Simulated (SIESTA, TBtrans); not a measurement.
# Transport through 1 layer of LiF(001) between ordered CoFe, Fe at both faces (100) leads (relaxed at zero bias, lead layers held), part 3 of 4

A study of how the conductance of 1 layer of LiF(001) between ordered CoFe, Fe at both faces (100) leads (relaxed at zero bias, lead layers held) changes with the level of theory. The current runs along the third cell vector; the first and last atoms are layers of the leads.

SIESTA 5.4.2 and TBtrans 5.4.2; PBE, numerical atomic orbitals (DZP), PseudoDojo norm-conserving files converted to PSML; other levels are named step by step (the session's first sound run).

So far. Step 3 (The electrode): SIESTA lists orbital radii in bohr. The longest on the lead's atoms, 6.58 bohr, is 3.48 Å, so two such orbitals overlap up to 6.96 Å; the nearest atoms of layers two apart are 10.20 Å apart. The projectors of the pseudopotentials let the Hamiltonian reach a little farther than the overlap. Step 4 (Self-consistent junction, 0 V, case PBE, DZP, periodic): This run is periodic; the leads' self-energies come in only at the next step.

## 5. T(E) at 0 V, case PBE, DZP, periodic

This step: PBE, numerical atomic orbitals (DZP), PseudoDojo norm-conserving files converted to PSML; Hamiltonian of the periodic cell between leads' self-energies (TBtrans 5.4.2).

With the Hamiltonian fixed, the transmission follows on an energy grid along the real axis; no further self-consistency is needed.

TBT.fdf

```
TS.Voltage 0 eV
TBT.HS DEV.TSHS
%block TBT.k
  18 0 0 0.0
  0 18 0 0.0
  0 0 1 0.0
%endblock TBT.k
%block TBT.Contour.line
  from -1.02 eV to 1.02 eV
  delta 0.04 eV
  method mid-rule
%endblock TBT.Contour.line
TBT.T.Bulk true
TBT.DOS.Gf true
TBT.T.Eig 0
TBT.Elecs.Eta 0.0001 eV
%include DEV.fdf
```

Launch:

```sh
> OMP_NUM_THREADS=1 mpirun -n 4 tbtrans TBT.fdf > periodic.tbt0.out
```

Output:

```text
[set-up: chosen lines alone; mixer, timer, moment and ruler lines and repeats of a warning are left out throughout]
                           *  WELCOME TO TBtrans  *
reinit: Reading from file TBT.fdf
reinit: System Label: DEV
tbt: Number of transport k-points = 164
tbt: Electronic temperature (reference)             =  300.0000 K
tbt: No applied bias
tbt:           >> Electrodes <<
tbt: >> Left
tbt:   Chemical shift                               =    0.000000 eV
tbt:   Electronic temperature                       =  300.000000 K
tbt:   Electrode self-energy imaginary Eta          =  0.1000E-03 eV
tbt: >> Right
tbt:   Chemical shift                               =    0.000000 eV
tbt:   Electronic temperature                       =  300.000000 K
tbt:   Electrode self-energy imaginary Eta          =  0.1000E-03 eV
ts:              >> TBtrans contour <<
 Left principal cell is perfect!
 Right principal cell is perfect!
Region (7): [A]-device
  [ 7 -- 13 ]
  [ 1 -- 6 ]
  [ 7 -- 10 ]
  [ 14 -- 19 ]
  [ 10 -- 13 ]
Region (3): [TRI] device region
tbt: [memory] sum of electrode and sparse: 8.840 MB
tbt: Estimated file size of DEV.TBT_UP.nc: 11.018 MB
[...]
Currents (ensure entire Fermi function window):
Left -> Right, V [V] / I [A]:  0.00000     V /  0.00000     A
Left -> Right, V [V] / P [W]:  0.00000     V /  0.00000     W
[...]
tbt: Estimated file size of DEV.TBT_DN.nc: 11.018 MB
[...]
Currents (ensure entire Fermi function window):
Left -> Right, V [V] / I [A]:  0.00000     V /  0.00000     A
Left -> Right, V [V] / P [W]:  0.00000     V /  0.00000     W
```

Elapsed: 11 min, on 4 MPI ranks of Arm Neoverse V1, shared host; peak memory 0.29 GiB.

Numbers from this step:

| Item | Value |
| --- | --- |
| transmission of spin up | 0.1535 |
| transmission of spin down | 0.03687 |
| open channels, spin up | 1.157 |
| open channels, spin down | 0.7736 |
| conductance | 0.1031 G₀ |
| conductance per area | 9.78e13 S/m² |

Each spin. Table of transmission by energy, zero at the Fermi level:

```
energy (eV)      up     down
     -1.000  0.0946   0.0788
     -0.920  0.0815   0.0794
     -0.800   0.106   0.0581
     -0.720   0.131   0.0548
     -0.600   0.151   0.0286
     -0.520   0.143   0.0122
     -0.480   0.155  0.00529
     -0.440   0.145  0.00467
     -0.400   0.158  0.00401
     -0.320   0.149   9.7e-4
     -0.240   0.143  0.00170
     -0.160   0.157   0.0200
     -0.080   0.157   0.0485
     -0.040   0.154   0.0680
      0.000   0.153   0.0369
      0.040   0.152   0.0527
      0.160   0.144   0.0955
      0.240   0.151   0.0958
      0.320   0.149   0.0931
      0.440   0.155    0.128
      0.520   0.141    0.169
      0.600   0.149    0.244
      0.640   0.152    0.239
      0.720   0.137    0.227
      0.800   0.141    0.304
      0.920   0.129    0.365
      1.000   0.132    0.382
```

At the mean Fermi level; k in fractions of b1, b2. Transmission by k, spin up, the first 40 of 164 rows:

```
      k1       k2    weight        t
 -0.4444        0  0.006173   0.2544
 -0.3889        0  0.006173  0.02631
 -0.3333        0  0.006173    0.136
 -0.2778        0  0.006173   0.2699
 -0.2222        0  0.006173   0.3923
 -0.1667        0  0.006173   0.4846
 -0.1111        0  0.006173   0.5435
-0.05556        0  0.006173   0.5746
       0        0  0.003086   0.5842
     0.5        0  0.003086  1.43e-9
 -0.4444  0.05556  0.006173   0.1567
 -0.3889  0.05556  0.006173  0.04787
 -0.3333  0.05556  0.006173   0.1446
 -0.2778  0.05556  0.006173   0.2663
 -0.2222  0.05556  0.006173   0.3826
 -0.1667  0.05556  0.006173    0.474
 -0.1111  0.05556  0.006173   0.5335
-0.05556  0.05556  0.006173    0.565
       0  0.05556  0.006173   0.5746
 0.05556  0.05556  0.006173    0.565
  0.1111  0.05556  0.006173   0.5335
  0.1667  0.05556  0.006173    0.474
  0.2222  0.05556  0.006173   0.3826
  0.2778  0.05556  0.006173   0.2663
  0.3333  0.05556  0.006173   0.1446
  0.3889  0.05556  0.006173  0.04787
  0.4444  0.05556  0.006173   0.1567
     0.5  0.05556  0.006173   0.6778
 -0.4444   0.1111  0.006173  0.07212
 -0.3889   0.1111  0.006173  0.01304
 -0.3333   0.1111  0.006173  0.07145
 -0.2778   0.1111  0.006173  0.03835
 -0.2222   0.1111  0.006173     0.37
 -0.1667   0.1111  0.006173   0.4407
 -0.1111   0.1111  0.006173   0.5006
-0.05556   0.1111  0.006173   0.5335
       0   0.1111  0.006173   0.5435
 0.05556   0.1111  0.006173   0.5335
  0.1111   0.1111  0.006173   0.5006
  0.1667   0.1111  0.006173   0.4407
```

Mulliken DOS an atom, spin up over height of the atomic layer and energy from the Fermi level.

Ten even steps from '0' (0.019 states/eV) to '9' (0.292 states/eV), each cell a mean:
```
440434
440434
440434
440434
450544
440444
450544
450444
440444
440444
450545
440445
550545
440444
440444
440444
440444
440444
440445
540444
640466
950699
```
Columns: height of the atomic layer (Å) from 9.29 to 18.1 (not evenly spaced); rows upwards: energy from the Fermi level (eV) from -1 to 1.

At the mean Fermi level; k in fractions of b1, b2. Transmission by k, spin down, the first 40 of 164 rows:

```
      k1       k2    weight         t
 -0.4444        0  0.006173   0.02054
 -0.3889        0  0.006173   0.08431
 -0.3333        0  0.006173   3.41e-5
 -0.2778        0  0.006173   1.24e-9
 -0.2222        0  0.006173   5.64e-8
 -0.1667        0  0.006173    0.1963
 -0.1111        0  0.006173    0.1796
-0.05556        0  0.006173   0.01386
       0        0  0.003086  0.005468
     0.5        0  0.003086  0.004152
 -0.4444  0.05556  0.006173   0.05081
 -0.3889  0.05556  0.006173   0.08121
 -0.3333  0.05556  0.006173   0.01395
 -0.2778  0.05556  0.006173  4.59e-10
 -0.2222  0.05556  0.006173   6.65e-9
 -0.1667  0.05556  0.006173    0.2507
 -0.1111  0.05556  0.006173   0.06981
-0.05556  0.05556  0.006173  0.002863
       0  0.05556  0.006173   0.01386
 0.05556  0.05556  0.006173  0.002863
  0.1111  0.05556  0.006173   0.06981
  0.1667  0.05556  0.006173    0.2507
  0.2222  0.05556  0.006173   6.65e-9
  0.2778  0.05556  0.006173  4.59e-10
  0.3333  0.05556  0.006173   0.01395
  0.3889  0.05556  0.006173   0.08121
  0.4444  0.05556  0.006173   0.05081
     0.5  0.05556  0.006173   0.01785
 -0.4444   0.1111  0.006173  0.002954
 -0.3889   0.1111  0.006173     0.225
 -0.3333   0.1111  0.006173    0.2265
 -0.2778   0.1111  0.006173  7.11e-10
 -0.2222   0.1111  0.006173   1.29e-9
 -0.1667   0.1111  0.006173  0.002363
 -0.1111   0.1111  0.006173  0.002827
-0.05556   0.1111  0.006173   0.06981
       0   0.1111  0.006173    0.1796
 0.05556   0.1111  0.006173   0.06981
  0.1111   0.1111  0.006173  0.002827
  0.1667   0.1111  0.006173  0.002363
```

Mulliken DOS an atom, spin down over height of the atomic layer and energy from the Fermi level.

Ten even steps from '_' (0.00 states/eV) to '@' (3.20 states/eV), each cell a mean:
```
==##__%%====
====__====++
====__======
**==__==++++
@@++__++%%**
++==__====**
----__----++
::--__--::==
::--__--..==
..::__--..--
__::__::__..
__::__::__..
__..__..____
____________
____________
____________
__..__..____
__..__..__..
____________
____________
..______..__
..______..__
```
Columns: height of the atomic layer (Å) from 9.29 to 18.1 (not evenly spaced); rows upwards: energy from the Fermi level (eV) from -1 to 1.

Each spin. The open channels of the lead by energy, zero at the Fermi level:

```
energy (eV)     up   down
     -1.000   1.20  0.986
     -0.920  0.987  0.863
     -0.880  0.947  0.838
     -0.800  0.928  0.875
     -0.720  0.941  0.567
     -0.640  0.966  0.283
     -0.600  0.978  0.210
     -0.520  0.978  0.173
     -0.440   1.00  0.160
     -0.360   1.07  0.213
     -0.320   1.09  0.194
     -0.240   1.11  0.299
     -0.160   1.10  0.373
     -0.120   1.14  0.447
     -0.040   1.13  0.595
      0.000   1.16  0.774
      0.040   1.16  0.866
      0.120   1.17   1.34
      0.160   1.14   1.79
      0.240   1.19   2.01
      0.320   1.17   2.26
      0.360   1.19   2.34
      0.440   1.24   2.45
      0.520   1.22   2.43
      0.600   1.23   2.44
      0.640   1.24   2.31
      0.720   1.23   2.22
      0.800   1.23   2.32
      0.880   1.21   2.00
      0.920   1.21   1.78
      1.000   1.23   1.66
```

Each spin; device region. Density of states against energy, zero at the Fermi level; read off at these points; values in states/eV:

```
energy (eV)     up   down
     -1.000   1.39   1.67
     -0.920   1.03   1.52
     -0.800  0.766   1.05
     -0.720  0.796  0.496
     -0.600  0.783  0.236
     -0.520  0.761  0.187
     -0.480  0.810  0.164
     -0.440  0.759  0.252
     -0.320  0.763  0.362
     -0.240  0.746  0.411
     -0.160  0.970   1.16
     -0.040  0.806   3.48
      0.000  0.823   1.78
      0.040  0.823   2.23
      0.080  0.838   3.04
      0.160  0.781   4.17
      0.240  0.800   5.95
      0.320  0.788   5.36
      0.440  0.829   6.73
      0.520  0.774   8.28
      0.600  0.808   14.9
      0.640  0.832   9.81
      0.720  0.764   9.07
      0.800  0.795   8.04
      0.920  0.766   6.59
      1.000  0.787   14.1
```

The conductance is 0.103 G0. By hand: With G0 = 2e²/h = 77.48 µS, G = 0.103 × 77.48 µS = 7.99 µS, a resistance of 125 kΩ a cell. Per area that is a resistance of 0.0102 Ω µm².

## 6. The junction at zero bias, case basis SZP

This step: PBE, numerical atomic orbitals (SZP), PseudoDojo norm-conserving files converted to PSML; periodic run of the junction (SIESTA 5.4.2).

Changed here: basis SZP. A smaller basis is cheaper as a rule and a larger one more complete; the conductance shows what that is worth. The electrode was run again at this level first.

DEV.fdf

```
SystemLabel DEV
NumberOfAtoms 19
NumberOfSpecies 4
%block ChemicalSpeciesLabel
  1 27 Co
  2 26 Fe
  3 9 F
  4 3 Li
%endblock ChemicalSpeciesLabel
LatticeConstant 1.0 Ang
%block LatticeVectors
  2.857000 0.000000 0.000000
  0.000000 2.857000 0.000000
  0.000000 0.000000 27.356000
%endblock LatticeVectors
AtomicCoordinatesFormat Ang
%block AtomicCoordinatesAndAtomicSpecies
  0.000000 0.000000 0.714250 1
  1.428500 1.428500 2.142750 2
  0.000000 0.000000 3.571250 1
  1.428500 1.428500 4.999750 2
  0.000000 0.000000 6.428250 1
  1.428500 1.428500 7.856750 2
  0.000000 0.000000 9.291886 1
  1.428500 1.428500 10.644975 2
  1.428500 1.428500 12.956727 3
  0.000000 0.000000 12.963228 4
  1.428500 1.428500 15.291372 2
  0.000000 -0.000000 16.640330 1
  1.428500 1.428500 18.080375 2
  0.000000 0.000000 19.499250 1
  1.428500 1.428500 20.927750 2
  0.000000 0.000000 22.356250 1
  1.428500 1.428500 23.784750 2
  0.000000 0.000000 25.213250 1
  1.428500 1.428500 26.641750 2
%endblock AtomicCoordinatesAndAtomicSpecies
%block DM.InitSpin
  1 1.80
  2 2.60
  3 1.80
  4 2.60
  5 1.80
  6 2.60
  7 1.80
  8 2.60
  11 2.60
  12 1.80
  13 2.60
  14 1.80
  15 2.60
  16 1.80
  17 2.60
  18 1.80
  19 2.60
%endblock DM.InitSpin
XC.Functional GGA
XC.Authors PBE
PAO.BasisSize SZP
PAO.EnergyShift 0.01 Ry
PAO.SplitNorm 0.15
Mesh.Cutoff 300 Ry
ElectronicTemperature 300 K
Spin polarized
MaxSCFIterations 200
SCF.MustConverge true
SCF.DM.Tolerance 0.0001
SCF.H.Tolerance 0.001 eV
SCF.Mixer.Method Pulay
SCF.Mixer.Weight 0.05
SCF.Mixer.History 10
WriteMullikenPop 1
PAO.Polarization.NonPerturbative true
%block kgrid.MonkhorstPack
  10 0 0 0.0
  0 10 0 0.0
  0 0 2 0.0
%endblock kgrid.MonkhorstPack
%block TS.Elecs
  Left
  Right
%endblock TS.Elecs
%block TS.Elec.Left
  HS ELEC.TSHS
  DM-init bulk
  chemical-potential Left
  semi-inf-direction -A3
  electrode-position 1
  bulk true
  Eta 0.0001 eV
  Out-of-core true
  tbt.Out-of-core false
%endblock TS.Elec.Left
%block TS.Elec.Right
  HS ELEC.TSHS
  DM-init bulk
  chemical-potential Right
  semi-inf-direction +A3
  electrode-position end -1
  bulk true
  Eta 0.0001 eV
  Out-of-core true
  tbt.Out-of-core false
%endblock TS.Elec.Right
%block TS.ChemPots
  Left
  Right
%endblock TS.ChemPots
%block TS.ChemPot.Left
  mu V/2
  contour.eq
    begin
      C-Left
      T-Left
    end
%endblock TS.ChemPot.Left
%block TS.Contour.C-Left
  part circle
  from -120.0 eV + V/2 to -10 kT + V/2
  points 40
  method g-legendre
%endblock TS.Contour.C-Left
%block TS.Contour.T-Left
  part tail
  from prev to inf
  points 10
  method g-fermi
%endblock TS.Contour.T-Left
%block TS.ChemPot.Right
  mu -V/2
  contour.eq
    begin
      C-Right
      T-Right
    end
%endblock TS.ChemPot.Right
%block TS.Contour.C-Right
  part circle
  from -120.0 eV - V/2 to -10 kT - V/2
  points 40
  method g-legendre
%endblock TS.Contour.C-Right
%block TS.Contour.T-Right
  part tail
  from prev to inf
  points 10
  method g-fermi
%endblock TS.Contour.T-Right
TS.Elecs.Neglect.Principal true
TS.Contours.Eq.Pole 2.5 eV
%block TS.Contours.nEq
  neq
%endblock TS.Contours.nEq
%block TS.Contour.nEq.neq
  part line
  from -|V|/2 - 5 kT to |V|/2 + 5 kT
  delta 0.02 eV
  method mid-rule
%endblock TS.Contour.nEq.neq
Diag.ParallelOverK true
SaveElectrostaticPotential true
DM.UseSaveDM true
SolutionMethod diagon
TS.HS.Save true
```

Launch:

```sh
> OMP_NUM_THREADS=1 mpirun -n 4 siesta DEV.fdf > szp.scf0.out
```

Output:

```text
[...]
initatomlists: Number of atoms, orbitals, and projectors:     19   235   327
siesta: k-grid: Number of k-points = 116
Attempting to read DM from file... Failed...
InitMesh: MESH = 30 x 30 x 288 = 259200
[...]
iscf     Eharris(eV)        E_KS(eV)     FreeEng(eV)     dDmax    Ef(eV) dHmax(eV)
[...]
scf:   30   -64851.977373   -64851.977374   -64852.002129  0.000016 -3.463329  0.001559
   scf:   31   -64851.977376   -64851.977375   -64852.002129  0.000026 -3.463367  0.001330
   scf:   32   -64851.977382   -64851.977378   -64852.002129  0.000040 -3.463349  0.001473
   scf:   33   -64851.977381   -64851.977380   -64852.002130  0.000039 -3.463352  0.000953
[...]
SCF Convergence by DM+H criterion
max |DM_out - DM_in|         :     0.0000386943
max |H_out - H_in|      (eV) :     0.0009534817
SCF cycle converged after 33 iterations
siesta:         Total =  -64851.977380
siesta:         Fermi =      -3.463352
Job completed
```

Run time: 2.8 min. Hardware: 4 MPI ranks; peak memory 0.97 GiB.

This step gave:

* free energy: -64852.0021 eV
* Fermi energy: -3.463 eV
* orbitals: 235

Mulliken moment by atom:

```
atom  Mulliken moment (μB)
 Co1                  1.78
 Fe2                  2.95
 Co3                  1.78
 Fe4                  2.96
 Co5                  1.77
 Fe6                  2.93
 Co7                  1.74
 Fe8                  3.17
  F9                  0.04
Li10                 -0.05
Fe11                  3.18
Co12                  1.74
Fe13                  2.93
Co14                  1.77
Fe15                  2.95
Co16                  1.78
Fe17                  2.95
Co18                  1.78
Fe19                  2.94
```

The largest force on an atom between the electrode layers is 0.41 eV/Å.

[end of part 3 of 4]

[Logs are printed without paths, hosts, clocks, repeated set-up lines and the standing remarks that a program may print on its own settings, such as how far it seeks lower states.]

[Hosts, paths, dates, database ids (printed as entryN), source tags and the programs' standing remarks are cut or masked in the printed files.]

[The hand estimate by Mott's formula is printed only where it lies within 25 % of the full integral.]
